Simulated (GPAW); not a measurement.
# Screening of a field by Al2SeTe monolayer, part 2 of 3

Wanted: the out-of-plane polarisability of Al2SeTe monolayer.

GPAW 26.7.0; GPAW, PAW setups; layer in a repeated cell with vacuum, relaxation of atoms and in-plane cell (the session's first sound run).

So far, dipole along the normal (e·Å): step 2 (relaxation) -0.0202; step 3 (plane waves, PBE) -0.0135.

### Step 4. Field on

Level of this step: GPAW, PAW setups; slab in vacuum (GPAW).

A uniform field along the normal polarises the slab; the atoms stay fixed, so this is the electronic response alone.

run.py reads:

```python
import json
import numpy as np
from ase import Atoms
from gpaw import GPAW, PW
from gpaw.external import ConstantElectricField

slab = Atoms(
    ['Te', 'Al', 'Al', 'Se'],
    positions=[
        [-0.00000, 2.28042, 8.00000],
        [0.00000, -0.00000, 9.35798],
        [-0.00000, -0.00000, 11.93686],
        [-0.00000, 2.28042, 13.02598]],
    cell=[[3.9498, -0.0, 0.0], [-1.9749, 3.42063, 0.0], [0.0, 0.0, 21.026]],
    pbc=[True, True, False])

slab.calc = GPAW(mode=PW(400), xc='PBE', kpts={'size': (9, 9, 1), 'gamma': True},
                 occupations={'name': 'fermi-dirac', 'width': 0.05}, nbands='200%',
                 convergence={'density': 1e-05}, maxiter=200,
                 poissonsolver={'dipolelayer': 'xy'},
                 external=ConstantElectricField(-0.2, [0, 0, 1]),
                 symmetry={'tolerance': 1e-3}, txt='slab.txt')
result = {}
energy = slab.get_potential_energy()
fermi = slab.calc.get_fermi_level()
v = slab.calc.get_electrostatic_potential().mean((0, 1)) - fermi
n = slab.calc.get_pseudo_density().mean((0, 1))
L = slab.cell[2, 2]
z = np.arange(len(v)) * L / len(v)
low, high = slab.positions[:, 2].min(), slab.positions[:, 2].max()
below, above = np.interp([low - 5.8, high + 5.8], z, v)
slopes = [np.interp(x, z, np.gradient(v, z)) for x in (low - 5.8, high + 5.8)]
eps = np.array([[slab.calc.get_eigenvalues(k, s) for k in range(len(slab.calc.get_ibz_k_points()))]
                for s in range(slab.calc.get_number_of_spins())]) - fermi
top, bottom = eps[eps < 0].max(), eps[eps > 0].min()
dipole = slab.get_dipole_moment()[2]
print(f'energy {energy:.4f} eV, Fermi level {fermi:.4f} eV, dipole {dipole:.5f} e A')
print(f'potential 5.8 A off the faces, from the Fermi level: lower {below:.4f} eV, upper {above:.4f} eV')
print(f'slope of the potential there: lower {slopes[0]:.5f}, upper {slopes[1]:.5f} eV/A')
print(f'nearest levels on the mesh: {top:.4f} and {bottom:.4f} eV')
print('magnetic moment', round(slab.get_magnetic_moment(), 3))
result.update(energy=energy, fermi=fermi, dipole=dipole, below=below, above=above, slopes=slopes, edges=[top, bottom],
              z=z.tolist(), v=v.tolist(), n=n.tolist(), positions=slab.positions.tolist(),
              forces=slab.get_forces(apply_constraint=False).tolist(), moments=slab.get_magnetic_moments().tolist())
json.dump(result, open('result.json', 'w'))
```

Command:

```sh
$ OMP_NUM_THREADS=1 OPENBLAS_NUM_THREADS=1 python run.py
```

The program printed:

```text
energy -16.2242 eV, Fermi level -0.9480 eV, dipole -0.11892 e A
potential 5.8 A off the faces, from the Fermi level: lower 3.7442 eV, upper 5.3368 eV
slope of the potential there: lower 0.00001, upper -0.00001 eV/A
nearest levels on the mesh: -0.8060 and 0.8574 eV
magnetic moment 0.0
```

It took 68 s on 1 thread of Arm Neoverse V1, shared host; peak memory 0.3 GiB.

This step gave:

- dipole along the normal: -0.1189 e·Å
- levels nearest the Fermi level on the mesh: -0.8060, 0.8574 eV from the Fermi level
- potential below the slab, the applied field's own ramp left out: 3.744 eV from the Fermi level
- potential above the slab, the applied field's own ramp left out: 5.337 eV from the Fermi level

Electrostatic potential energy of an electron (without an applied field's), less the Fermi level, planar mean against z:

```
z (Å)  electrostatic potential energy of an electron (without an applied field's), less the Fermi level, planar mean (eV)
  0.0                                                                                                                4.54
  0.5                                                                                                                3.74
  1.0                                                                                                                3.74
  1.5                                                                                                                3.74
  2.0                                                                                                                3.74
  2.5                                                                                                                3.74
  3.0                                                                                                                3.74
  3.5                                                                                                                3.74
  4.0                                                                                                                3.74
  4.5                                                                                                                3.74
  5.0                                                                                                                3.73
  5.5                                                                                                                3.70
  6.0                                                                                                                3.56
  6.5                                                                                                                2.97
  7.0                                                                                                               0.606
  7.5                                                                                                               -7.32
  8.0                                                                                                               -16.9
  8.5                                                                                                               -9.77
  9.0                                                                                                               -6.99
  9.5                                                                                                               -7.12
 10.0                                                                                                               -1.22
 10.5                                                                                                                2.02
 11.0                                                                                                                1.23
 11.5                                                                                                               -3.56
 12.0                                                                                                               -8.19
 12.5                                                                                                               -8.48
 13.0                                                                                                               -14.6
 13.5                                                                                                               -4.02
 14.0                                                                                                                2.94
 14.5                                                                                                                4.77
 15.0                                                                                                                5.20
 15.5                                                                                                                5.30
 16.0                                                                                                                5.33
 16.5                                                                                                                5.33
 17.0                                                                                                                5.34
 17.5                                                                                                                5.34
 18.0                                                                                                                5.34
 18.5                                                                                                                5.34
 19.0                                                                                                                5.34
 19.5                                                                                                                5.34
 20.0                                                                                                                5.34
 20.5                                                                                                                5.34
```

The dipole is now -0.119 e Å, against -0.013 in the run without a field.

### Step 5. Field on

run.py, as its differences from that of step 4:

```diff
@@ -20,3 +20,3 @@
                  poissonsolver={'dipolelayer': 'xy'},
-                 external=ConstantElectricField(-0.2, [0, 0, 1]),
+                 external=ConstantElectricField(-0.1, [0, 0, 1]),
                  symmetry={'tolerance': 1e-3}, txt='slab.txt')
```

The program printed:

```text
energy -16.2149 eV, Fermi level -0.9596 eV, dipole -0.06607 e A
potential 5.8 A off the faces, from the Fermi level: lower 4.1129 eV, upper 4.9978 eV
slope of the potential there: lower 0.00001, upper -0.00002 eV/A
nearest levels on the mesh: -0.8218 and 0.8719 eV
magnetic moment 0.0
```

The job ended after 67 s (1 thread; peak memory 0.3 GiB).

Numbers from this step:

```yaml
dipole_along_the_normal: -0.06607 e·Å
levels_nearest_the_fermi_level_on_the_mesh: -0.8218, 0.8719 eV from the Fermi level
potential_below_the_slab_the_applied_field_s_own_ramp_left_out: 4.113 eV from the Fermi level
potential_above_the_slab_the_applied_field_s_own_ramp_left_out: 4.998 eV from the Fermi level
```

The electrostatic potential energy of an electron (without an applied field's), less the Fermi level, planar mean by z:

```
z (Å)  electrostatic potential energy of an electron (without an applied field's), less the Fermi level, planar mean (eV)
  0.0                                                                                                                4.56
  0.5                                                                                                                4.11
  1.0                                                                                                                4.11
  1.5                                                                                                                4.11
  2.0                                                                                                                4.11
  2.5                                                                                                                4.11
  3.0                                                                                                                4.11
  3.5                                                                                                                4.11
  4.0                                                                                                                4.11
  4.5                                                                                                                4.11
  5.0                                                                                                                4.10
  5.5                                                                                                                4.07
  6.0                                                                                                                3.92
  6.5                                                                                                                3.32
  7.0                                                                                                               0.928
  7.5                                                                                                               -7.04
  8.0                                                                                                               -16.6
  8.5                                                                                                               -9.58
  9.0                                                                                                               -6.86
  9.5                                                                                                               -7.03
 10.0                                                                                                               -1.17
 10.5                                                                                                                2.02
 11.0                                                                                                                1.19
 11.5                                                                                                               -3.64
 12.0                                                                                                               -8.31
 12.5                                                                                                               -8.65
 13.0                                                                                                               -14.8
 13.5                                                                                                               -4.28
 14.0                                                                                                                2.64
 14.5                                                                                                                4.45
 15.0                                                                                                                4.87
 15.5                                                                                                                4.97
 16.0                                                                                                                4.99
 16.5                                                                                                                5.00
 17.0                                                                                                                5.00
 17.5                                                                                                                5.00
 18.0                                                                                                                5.00
 18.5                                                                                                                5.00
 19.0                                                                                                                5.00
 19.5                                                                                                                5.00
 20.0                                                                                                                5.00
 20.5                                                                                                                5.00
```

The dipole is now -0.0661 e Å, against -0.013 in the run without a field.

### Step 6. Field on

run.py, as its differences from that of step 5:

```diff
@@ -20,3 +20,3 @@
                  poissonsolver={'dipolelayer': 'xy'},
-                 external=ConstantElectricField(-0.1, [0, 0, 1]),
+                 external=ConstantElectricField(-0.05, [0, 0, 1]),
                  symmetry={'tolerance': 1e-3}, txt='slab.txt')
```

The program printed:

```text
energy -16.2123 eV, Fermi level -0.9658 eV, dipole -0.03965 e A
potential 5.8 A off the faces, from the Fermi level: lower 4.2979 eV, upper 4.8290 eV
slope of the potential there: lower 0.00001, upper -0.00002 eV/A
nearest levels on the mesh: -0.8298 and 0.8789 eV
magnetic moment 0.0
```

The job ended after 68 s (1 thread; peak memory 0.3 GiB).

### Step 7. In a field

run.py, as its differences from that of step 6:

```diff
@@ -20,3 +20,3 @@
                  poissonsolver={'dipolelayer': 'xy'},
-                 external=ConstantElectricField(-0.05, [0, 0, 1]),
+                 external=ConstantElectricField(0.05, [0, 0, 1]),
                  symmetry={'tolerance': 1e-3}, txt='slab.txt')
```

The program printed:

```text
energy -16.2110 eV, Fermi level -0.9795 eV, dipole 0.01320 e A
potential 5.8 A off the faces, from the Fermi level: lower 4.6698 eV, upper 4.4930 eV
slope of the potential there: lower 0.00000, upper -0.00002 eV/A
nearest levels on the mesh: -0.8451 and 0.8931 eV
magnetic moment 0.0
```

Run time: 67 s. Hardware: 1 thread; peak memory 0.3 GiB.

The electrostatic potential energy of an electron (without an applied field's), less the Fermi level, planar mean by z:

```
z (Å)  electrostatic potential energy of an electron (without an applied field's), less the Fermi level, planar mean (eV)
    0                                                                                                                4.58
    1                                                                                                                4.67
    2                                                                                                                4.67
    3                                                                                                                4.67
    4                                                                                                                4.67
    5                                                                                                                4.66
    6                                                                                                                4.47
    7                                                                                                                1.41
    8                                                                                                               -16.3
    9                                                                                                               -6.65
   10                                                                                                               -1.09
   11                                                                                                                1.14
   12                                                                                                               -8.50
   13                                                                                                               -15.2
   14                                                                                                                2.19
   15                                                                                                                4.37
   16                                                                                                                4.49
   17                                                                                                                4.49
   18                                                                                                                4.49
   19                                                                                                                4.49
   20                                                                                                                4.49
```

(Part 2 of 3 ends here.)

[Logs are printed without paths, hosts, clocks, repeated set-up lines and the standing remarks that a program may print on its own settings, such as how far it seeks lower states.]

[Hosts, paths, dates, database ids (printed as entryN), source tags and the programs' standing remarks are cut or masked in the printed files.]
